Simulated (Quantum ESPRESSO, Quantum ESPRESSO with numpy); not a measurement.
**LuBi (invented, zincblende type): polar coupling, polarons and model mobilities**

Aim: how strongly do carriers in LuBi (invented, zincblende type) couple to the lattice, and what mobility can be expected? The cell was relaxed beforehand at this level; its volume lies 31.7 % under that of the starting entry.

Program: Quantum ESPRESSO 7.5. Level of theory: DFT PBEsol, scalar-relativistic, plane waves, PseudoDojo norm-conserving pseudopotentials. Results are calculated unless marked as measured.

### 1. Starting point

The structure is cubic, space group F-43m (No. 216). Conventional cell: a = 6.873 Å, b = 6.873 Å, c = 6.873 Å, α = 90.00°, β = 90.00°, γ = 90.00°. Lu has 4 Bi at 2.98 Å nearest. Bi has 4 Lu at 2.98 Å nearest. Farther neighbours are not listed.

### 2. Ground state

The self-consistent density of the unstrained cell, on which its band runs build.

Input file scf.in:

```
 &control
    calculation='scf',
    prefix='x',
    outdir='./tmp',
    pseudo_dir='./pseudo',
    tprnfor=.true.,
    tstress=.true.,
 /
 &system
    ibrav=0,
    nat=2,
    ntyp=2,
    ecutwfc=100.0,
    occupations='fixed',
    nbnd=22,
 /
 &electrons
    conv_thr=1.0d-12,
    mixing_beta=0.7,
    electron_maxstep=100,
 /
ATOMIC_SPECIES
 Lu    174.9668  Lu.upf
 Bi    208.9804  Bi.upf
CELL_PARAMETERS angstrom
     0.000000000    3.436523609    3.436523609
     3.436523609    0.000000000    3.436523609
     3.436523609    3.436523609    0.000000000
ATOMIC_POSITIONS crystal
 Lu     0.000000000   0.000000000   0.000000000
 Bi     0.250000000   0.250000000   0.250000000
K_POINTS automatic
 8 8 8 0 0 0
```

Started as:

```bash
OMP_NUM_THREADS=1 mpirun -n 4 pw.x -nk 4 -in scf.in > scf.out
```

The log of the run:

```text
Program PWSCF v.7.5

     This program is part of the open-source Quantum ESPRESSO suite
     for quantum simulation of materials; please cite
         "P. Giannozzi et al., J. Phys.:Condens. Matter 21 395502 (2009);
         "P. Giannozzi et al., J. Phys.:Condens. Matter 29 465901 (2017);
         "P. Giannozzi et al., J. Chem. Phys. 152 154105 (2020);
     in publications or presentations arising from this work. More details at

     Message from routine setup:
[...]
Total force =     0.000000     Total SCF correction =     0.000000

     Computing stress (Cartesian axis) and pressure

          total   stress  (Ry/bohr**3)                   (kbar)     P=        0.02
[...]
-0.00000000   0.00000013   0.00000000           -0.00        0.02        0.00
   0.00000000   0.00000000   0.00000013            0.00        0.00        0.02

     Writing all to output data dir ./tmp/x.save/ :
     XML data file, charge density, pseudopotentials, collected wavefunctions

   JOB DONE.
[key lines of the parts left out:]
!    total energy              =    -656.80306893 Ry
convergence has been achieved in  10 iterations
```

The job ended after 35 s (4 MPI ranks of Arm Neoverse V1, shared host; peak memory 0.15 GiB; 2.3 min of CPU time).

Numbers from this step:

```
free energy                  : -8936.2610 eV
energy per atom              : -4468.1305 eV
volume per atom              : 40.58 Å³
pressure                     : 0.002 GPa
gap on the ground-state mesh : 1.420 eV
```

At this level the gap is 1.42 eV on the k-mesh of the self-consistent run, which can miss the band edges.

### 3. Curvature at the band edges

The curvature is taken from levels at small steps around each extremum, in 13 directions and at two step lengths.

Input file bands.in:

```
 &control
  verbosity = 'high'
    calculation='bands',
    prefix='x',
    outdir='./tmp',
    pseudo_dir='./pseudo',
 /
 &system
  nbnd = 28
    ibrav=0,
    nat=2,
    ntyp=2,
    ecutwfc=100.0,
    occupations='fixed',
 /
 &electrons
  diago_full_acc = .true.
  diago_thr_init = 1.0d-9
    conv_thr=1.0d-12,
    mixing_beta=0.7,
    electron_maxstep=100,
 /
ATOMIC_SPECIES
 Lu    174.9668  Lu.upf
 Bi    208.9804  Bi.upf
CELL_PARAMETERS angstrom
     0.000000000    3.436523609    3.436523609
     3.436523609    0.000000000    3.436523609
     3.436523609    3.436523609    0.000000000
ATOMIC_POSITIONS crystal
 Lu     0.000000000   0.000000000   0.000000000
 Bi     0.250000000   0.250000000   0.250000000
K_POINTS crystal
 159
   0.000000000 -0.500000000 -0.500000000 1
   0.000000000 -0.478122411 -0.478122411 1
   0.021877589 -0.500000000 -0.478122411 1
   0.021877589 -0.478122411 -0.500000000 1
   0.015469791 -0.484530209 -0.469060417 1
  -0.015469791 -0.484530209 -0.500000000 1
   0.015469791 -0.469060417 -0.484530209 1
  -0.015469791 -0.500000000 -0.484530209 1
      [... 151 more points cut here ...]
```

Started as:

```bash
OMP_NUM_THREADS=1 mpirun -n 4 pw.x -nk 4 -in bands.in > bands.out
```

The log of the run:

```text
[banner, memory and clock lines left out]
Program PWSCF v.7.5

     Atomic positions and unit cell read from directory:
     ./tmp/x.save/

     Message from routine setup:
     using ibrav=0 with symmetry is DISCOURAGED, use correct ibrav instead

     G-vector sticks info

     bravais-lattice index     =            0
     lattice parameter (alat)  =       9.1840  a.u.
     unit-cell volume          =     547.7528 (a.u.)^3
     number of atoms/cell      =            2
     number of atomic types    =            2
     number of electrons       =        40.00
[...]
11.4083  14.5357  15.3271  17.5867

          k =-0.7071 0.0309 0.0000 (  9264 PWs)   bands (ev):

[...]
11.4178  14.5692  15.3314  17.5629

          k =-0.7071 0.0000 0.0309 (  9264 PWs)   bands (ev):

[...]
11.4178  14.5692  15.3314  17.5629

     [... levels at further points cut ...]
          k =-0.6714-0.0357-0.0357 (  9243 PWs)   bands (ev):

[...]
-13.1534  -1.4398   2.8887   2.8887   2.8962   2.8975   2.8983   2.8999
     2.9044   5.2670   7.5261   7.5896   9.0388  10.0165  11.1402  11.4349
    11.4440  14.5359  15.3202  17.4975

     XML data file, pseudopotentials, collected wavefunctions
```

Wall time 99 s (4 MPI ranks); peak memory 0.09 GiB; 6.6 min of CPU time.

This step gave:

- gap: 1.420 eV
- least direct gap at the extrema: 1.420 eV

Principal masses from central differences at 0.008 and 0.03 1/Å; none where several bands meet, where no mass tensor could be fitted or where the gap at the point is too small for a parabola; 0.04 and 0.08 1/Å away from Γ, extrapolated to zero step, since the plane-wave count jumps with k. Band extrema:

```tsv
band	point	k1	k2	k3	valleys in the zone	degeneracy	E - E_VBM (eV)	direct gap there (eV)	m1 (m_e)	m2 (m_e)	m3 (m_e)	DOS mass of one valley (m_e)	conductivity mass (m_e)	non-parabolicity (1/eV)
conduction	X	0	-0.5	-0.5	3	1	1.42	1.42	1.06	1.08	1.08	1.07	1.07	-
conduction	Γ	0	0	0	1	1	1.808	2.186	0.172	0.172	0.172	0.172	0.172	-
valence	X	0	-0.5	-0.5	3	2	0	1.42	-	-	-	-	-	-
```

The refined gap is 1.420 eV, within a few meV of the value on the ground-state mesh. Spin–orbit coupling is left out, and with these heavy atoms it can move the edges and change the masses.

### 4. Deformation potentials

Levels of different cells share no zero. Differences between bands need none; single edges are taken against the potential at the nuclei and a deep semicore band.

This step: DFT PBEsol, scalar-relativistic, plane waves, PseudoDojo norm-conserving pseudopotentials (Quantum ESPRESSO with numpy post-processing).

Numbers from this step:

| Item | Value |
| --- | --- |
| bulk modulus | 37 GPa |
| conduction volume potential | 3.703 eV, from the deepest semicore band |
| valence volume potential | 2.532 eV, from the deepest semicore band |
| C11 | 38.9 GPa |
| C12 | 36 GPa |
| C44 | 4.8 GPa |
| Ξu of the X valleys | -1.549 eV, Herring-Vogt Xi_u of that conduction valley |
| effective acoustic potentials | 3.98 eV, electrons, as the scattering model takes them: the volume part, with a shear part where a uniaxial potential or b and d were obtained; below cubic symmetry the r.m.s. over the strain directions that were run, each counted once |
| volume deformation potential of the gap | 1.17 eV, dE_gap/dlnV |
| pressure coefficient of the gap | -31.6 meV/GPa |

Central differences at +-0.01; hydro per unit volume strain; trig: xy = yz = xz; mean over a degenerate set; potential at the nuclei: smooth potential under a Gaussian of 0.2 Å, mean over atoms; neither reference gives absolute potentials. Deformation, by row:

```tsv
strain	band	point	kx (Å⁻¹)	ky (Å⁻¹)	kz (Å⁻¹)	dE/d(strain), from the electrostatic potential at the nuclei (eV)	the same from the deepest semicore band (eV)	lowest branch less the mean (eV)	highest branch less the mean (eV)
hydro	conduction	X	-0.914	0	0	1.958	3.703	-	-
hydro	conduction	Γ	0	0	0	-2.788	-1.043	-	-
hydro	valence	X	-0.914	0	0	0.787	2.532	0	0
zz	conduction	X	-0.914	0	0	2.477	4.219	-	-
zz	conduction	X	0	0	-0.914	0.928	2.67	-	-
zz	conduction	Γ	0	0	0	-2.784	-1.042	-	-
zz	valence	X	-0.914	0	0	-0.586	1.157	-0.588	0.588
zz	valence	X	0	0	-0.914	3.548	5.29	0	0
trig	conduction	X	-0.914	0	0	-0.016	-0.021	-	-
trig	conduction	Γ	0	0	0	-0.035	-0.04	-	-
trig	valence	X	-0.914	0	0	0.028	0.023	-7.118	7.118
```

One per cent more volume, by uniform scaling, moves the gap of 1.42 eV by +12 meV.

### 5. Linear response at Γ

The response to fields and displacements at Γ gives ε∞, the Born charges and the optical modes.

This step: DFT PBEsol, scalar-relativistic, plane waves, PseudoDojo norm-conserving pseudopotentials (Quantum ESPRESSO 7.5).

Input file ph.in:

```
phonons
 &inputph
    prefix='x',
    outdir='./tmp',
    fildyn='g.dyn',
    tr2_ph=1.0d-16,
    epsil=.true.,
 /
0.000000000 0.000000000 0.000000000
```

scf.in is that of step 2.

Started as:

```bash
OMP_NUM_THREADS=1 mpirun -n 4 ph.x -nk 4 -in ph.in > ph.out
```

The log of the run:

```text
[banner, memory and clock lines left out]
Program PHONON v.7.5

     ./tmp/x.save/

     IMPORTANT: XC functional enforced from input :
     Exchange-correlation= PBESOL
                           (   1   4  10   8   0   0   0)
     Any further DFT definition will be discarded
     Please, verify this is what you really want

     G-vector sticks info

     Reading collected, re-writing distributed wavefunctions in ./tmp/

     Number and degeneracy of irreps per q-point
       N         xq(1)         xq(2)         xq(3)   N irreps
[...]
freq (    1) =      -0.336002 [THz] =     -11.207807 [cm-1]
     freq (    2) =      -0.336002 [THz] =     -11.207807 [cm-1]
     freq (    3) =      -0.336002 [THz] =     -11.207807 [cm-1]
     freq (    4) =       3.643360 [THz] =     121.529411 [cm-1]
     freq (    5) =       3.643360 [THz] =     121.529411 [cm-1]
     freq (    6) =       3.643360 [THz] =     121.529411 [cm-1]
 **************************************************************************

     Mode symmetry, T_d (-43m)  point group:

     freq (   1-   3) =        -11.2  [cm-1]   --> T_2  G_15 P_4   I+R
     freq (   4-   6) =        121.5  [cm-1]   --> T_2  G_15 P_4   I+R
```

The job ended after 24 min (4 MPI ranks; peak memory 0.25 GiB).

This step gave:

| Item | Value |
| --- | --- |
| Γ frequencies | -11.21, -11.21, -11.21, 121.5, 121.5, 121.5 cm⁻¹ (negative: imaginary), no sum rule, no LO-TO term |
| Γ symmetry | T_2 G_15 P_4 I+R, T_2 G_15 P_4 I+R, T_2 G_15 P_4 I+R, T_2 G_15 P_4 I+R, T_2 G_15 P_4 I+R, T_2 G_15 P_4 I+R |

ε∞:

```
8.75 0.00 0.00
0.00 8.75 0.00
0.00 0.00 8.75
```

Born charge (rows field, columns displacement), before the sum rule (e), principal values of the symmetric part by kind of site:

```tsv
atom	atoms with these values	low	middle	high	mean
Lu1	1	2.48	2.48	2.48	2.48
Bi2	1	-2.48	-2.48	-2.48	-2.48
```

In full for Lu1:

```
2.48 0.00 0.00
0.00 2.48 0.00
0.00 0.00 2.48
```

Normalised displacements of the dynamical-matrix file; no sum rule. Modes at Γ, with each element's share of the kinetic energy (negative means imaginary):

```tsv
mode	frequency (cm⁻¹)	symmetry	Lu %	Bi %
1	-11.2	T_2 G_15 P_4 I+R	46	54
2	-11.2	T_2 G_15 P_4 I+R	46	54
3	-11.2	T_2 G_15 P_4 I+R	46	54
4	121.5	T_2 G_15 P_4 I+R	54	46
5	121.5	T_2 G_15 P_4 I+R	54	46
6	121.5	T_2 G_15 P_4 I+R	54	46
```

Displacements in mode 6 (121.5 cm⁻¹), the largest set to 1:
```
Lu1 -0.89  0.03 -1.00
Bi2  0.75 -0.02  0.85
```

The three lowest modes stand at up to 11 cm⁻¹ in size, where pure translations would give zero.

### 6. dynmat.x

The dynamical matrix is diagonalised with the sum rule, and the modes' dipoles give the ionic part of the static constant.

Input file dynmat.in:

```
 &input
    fildyn='g.dyn',
    asr='simple',
    fileig='dynmat.eig',
    lperm=.true.,
 /
```

Started as:

```bash
dynmat.x -in dynmat.in > dynmat.out
```

The log of the run:

```text
[banner, memory and clock lines left out]
Program DYNMAT v.7.5

     Reading Dynamical Matrix from file g.dyn
     ...Force constants read
     ...epsilon and Z* read
     A direction for q was not specified:TO-LO splitting will be absent

     Polarizability (A^3 units)
     multiply by 0.279129 for Clausius-Mossotti correction
        50.044038   -0.000000    0.000000
        -0.000000   50.044038   -0.000000
         0.000000   -0.000000   50.044038

     IR activities are in (D/A)^2/amu units

# mode   [cm-1]    [THz]      IR
    1     -0.00   -0.0000    0.0000
    2      0.00    0.0000    0.0000
    3      0.00    0.0000    0.0000
    4    122.12    3.6609    1.4920
    5    122.12    3.6609    1.4920
    6    122.12    3.6609    1.4920

Electronic dielectric permittivity tensor (relative, adimensional)
[...]
... with zone-center polar mode contributions
[...]
-0.000000   11.376649    0.000000
        -0.000000    0.000000   11.376649
```

The job ended after 0.46 s (1 thread; peak memory 0.25 GiB).

Numbers from this step:

```yaml
frequencies: 0, 0, 0, 122.1, 122.1, 122.1 cm⁻¹
```

Unit eigenvectors of the mass-weighted matrix after the sum rule; no LO-TO term. Modes at Γ, with each element's share of the kinetic energy:

```tsv
mode	frequency (cm⁻¹)	symmetry	Lu %	Bi %
1	0.0	T_2 G_15 P_4 I+R	46	54
2	0.0	T_2 G_15 P_4 I+R	46	54
3	0.0	T_2 G_15 P_4 I+R	46	54
4	122.1	T_2 G_15 P_4 I+R	54	46
5	122.1	T_2 G_15 P_4 I+R	54	46
6	122.1	T_2 G_15 P_4 I+R	54	46
```

Each mode apart, no LO-TO term. Infrared lines, with heights relative to the strongest:

```tsv
position (cm⁻¹)	lines merged	label	IR intensity, relative
122	3	T_2 G_15 P_4 I+R	100
```

ε₀ (ions relaxed, fixed cell):

```
11.38  0.00  0.00
 0.00 11.38  0.00
 0.00  0.00 11.38
```

The highest mode in this list at Γ, 122.1 cm⁻¹, has its largest share on Lu (54 % of the kinetic energy). The strongest infrared line lies at 122 cm⁻¹ (T_2 G_15 P_4 I+R).

### 7. Zone-centre modes with the field of longitudinal waves

Input file dynmat.in:

```
 &input
    fildyn='g.dyn',
    asr='simple',
    fileig='dynmat.eig',
    q(1)=1.0,
    q(2)=0.0,
    q(3)=0.0,
 /
```

Started as:

```bash
dynmat.x -in dynmat.in > dynmat.out
```

The log of the run:

```text
[banner, memory and clock lines left out]
Program DYNMAT v.7.5

     Reading Dynamical Matrix from file g.dyn
     ...Force constants read
     ...epsilon and Z* read

     Polarizability (A^3 units)
     multiply by 0.279129 for Clausius-Mossotti correction
        50.044038   -0.000000    0.000000
        -0.000000   50.044038   -0.000000
         0.000000   -0.000000   50.044038

     IR activities are in (D/A)^2/amu units

# mode   [cm-1]    [THz]      IR
    1     -0.00   -0.0000    0.0000
    2      0.00    0.0000    0.0000
    3      0.00    0.0000    0.0000
    4    122.12    3.6609    1.4920
    5    122.12    3.6609    1.4920
    6    139.26    4.1750    1.4920
```

Elapsed: 0.45 s, on 1 thread; peak memory 0.25 GiB.

Numbers from this step:

| Item | Value |
| --- | --- |
| frequencies | 0, 0, 0, 122.1, 122.1, 139.3 cm⁻¹ |

### 8. Models fed with these numbers

The masses and dielectric data now enter closed formulas: Feynman's polaron for polar coupling, and, with the potentials and the stiffness, relaxation times for acoustic, polar and impurity scattering.

This step: DFT PBEsol, scalar-relativistic, plane waves, PseudoDojo norm-conserving pseudopotentials (Quantum ESPRESSO with numpy post-processing).

This step gave:

```
Fröhlich estimate of the gap shift : -35.3 meV, zero-point, weak-coupling estimate
```

Parabolic valleys; elastic rates added, polar scattering with in-scattering (Rode's ladder). Electrons at 300 K, model:

```tsv
n = N_ionised (cm^-3)	mobility (cm²/Vs)	|S| (uV/K)	conductivity (S/cm)	power factor (uW/cm K²)
1.00e15	36.3	1187	0.00582	0.0082
1.00e16	36.1	989	0.0579	0.0566
1.00e17	35.1	794	0.562	0.354
1.00e18	31.5	606	5.04	1.85
1.00e19	25.4	419	40.8	7.15
1.00e20	22.2	219	356	17.1
```

Isotropic Froehlich model, one effective LO mode; binding, v, w, mass and radius near 0 K, while the mobility takes v and w at 300 K. Polarons, by row:

```tsv
carrier	Froehlich alpha	alpha hw (meV)	Feynman binding energy (meV)	v	w	model mass v²/w² (band masses)	radius (Å)	Hellwarth mobility at 300 K (cm²/Vs)
electron	0.768	13.3	13.4	3.03	2.85	1.13	41.7	44.7
hole	1.27	22	22.4	3.09	2.78	1.24	19.4	10.3
```

300 K, model. The mobility, electron, mobility by carriers:

```tsv
carriers (cm^-3)	mobility, electron, mobility (cm²/Vs)
1.0e15	36.3
1.0e16	36.1
1.0e17	35.1
1.0e18	31.5
1.0e19	25.4
1.0e20	22.2
```

Models at n = N_ionised = 1e16 cm^-3; no intervalley or optical deformation scattering. Table of electron mobility by temperature; values in cm²/Vs:

```tsv
temperature (K)	Hellwarth polaron	acoustic	polar optical	impurity	total
100	129	704	248	6360	159
150	77.9	383	110	10400	81.3
200	59.9	249	75.4	14800	55.8
300	44.7	136	52.7	24600	36.1
400	37.5	88	43.8	35600	27.3
500	33.1	63	38.7	47400	22.1
700	27.7	38	32.5	73400	15.9
```

Models at n = N_ionised = 1e16 cm^-3; no intervalley or optical deformation scattering. The hole mobility, Hellwarth polaron by temperature:

```tsv
temperature (K)	hole mobility, Hellwarth polaron (cm²/Vs)
100	28.8
150	17.6
200	13.6
300	10.3
400	8.73
500	7.76
700	6.55
```

Formulas: α = (e²/4πε₀ħ)(1/ε∞ − 1/ε₀)√(m/2ħω) with the density-of-states mass of one valley; Feynman's variational v and w at temperature (Ōsaka), with Hellwarth's mobility on the conductivity mass; acoustic rate ∝ D² kT g(E)/C; Brooks–Herring impurities; elastic rates added at each energy, and the polar term solved with its in-scattering on Rode's ladder of energies E ± ħω; hydrogenic level 13.6 eV · m/ε₀² on the conductivity mass. The relaxation-time rows were computed again from the same inputs, since a first pass had left out the in-scattering and read low.

The models took:

| Quantity | Value |
| --- | --- |
| masses from | DFT PBEsol, scalar-relativistic, plane waves, PseudoDojo norm-conserving pseudopotentials  |
| coupling from | DFT PBEsol, scalar-relativistic, plane waves, PseudoDojo norm-conserving pseudopotentials  |
| ε∞ | 8.748  |
| ε static | 11.38  |
| LO energy | 17.27 meV, effective (Hellwarth-Biaggio B) |
| longitudinal modulus | 41.6 GPa |
| potential reference | deepest semicore band  |
| electron DOS mass | 1.07 m_e, one valley and band |
| electron conductivity mass | 1.07 m_e |
| electron valleys or bands | 3  |
| electron deformation potential | 3.98 eV (0.5 at least) |
| hole DOS mass | 2.94 m_e, one valley and band |
| hole conductivity mass | 2.59 m_e |
| hole valleys or bands | 6  |

### 9. Outcome

```
electron polaron                           : α = 0.768, binding 13.4 meV, Hellwarth mobility (polar modes) 44.7 cm²/Vs at 300 K
hole polaron                               : α = 1.27, binding 22.4 meV, Hellwarth mobility (polar modes) 10.3 cm²/Vs at 300 K
electron mobility, model, 300 K, 1e17 cm⁻³ : 35.1 cm²/Vs
Fröhlich estimate of the gap shift         : -35.3 meV, zero-point, weak-coupling estimate
```

What this shows: The relaxation-time mobilities include in-scattering, computed again from the inputs after a first pass without it. The electron couples weakly to the polar modes (α under 1), and a band picture holds. The hole couples with intermediate strength, and forms a large polaron of raised mass. No relaxation-time mobility is given for the hole: the model takes no shear part into its acoustic potential for this edge. The continuum model cannot tell whether a carrier traps itself on a few atoms, as holes do in many halides and oxides. Two models stand side by side: the polaron model dresses the carrier and counts polar modes alone, while the relaxation-time model keeps the bare mass and adds acoustic and impurity scattering, so their mobilities need not agree. Hellwarth's formula also reads low where kT is well under the phonon energy, by about 3kT/2ħω. For electrons at 300 K and 1e16 cm⁻³ the polar optical scattering limits the model's mobility. These are closed-form models on parabolic, isotropic bands, good for trends. They leave out intervalley, optical deformation and piezoelectric scattering, so where polar coupling is weak the mobilities can be several times too high, for holes up to ten times. Semilocal functionals usually give gaps that are too small, and light masses that are too light along with them. Spin–orbit coupling is left out, which can shift and split bands of the heavier elements. The structure was built on a prototype and is not known to exist; its stability against other structures was not tested.

[Launcher and loader lines and one remark on files are left out of these logs.]

[Logs are printed without paths, hosts, clocks, repeated set-up lines and the standing remarks that a program may print on its own settings, such as how far it seeks lower states.]

[Hosts, paths, dates, database ids (printed as entryN), source tags and the programs' standing remarks are cut or masked in the printed files.]
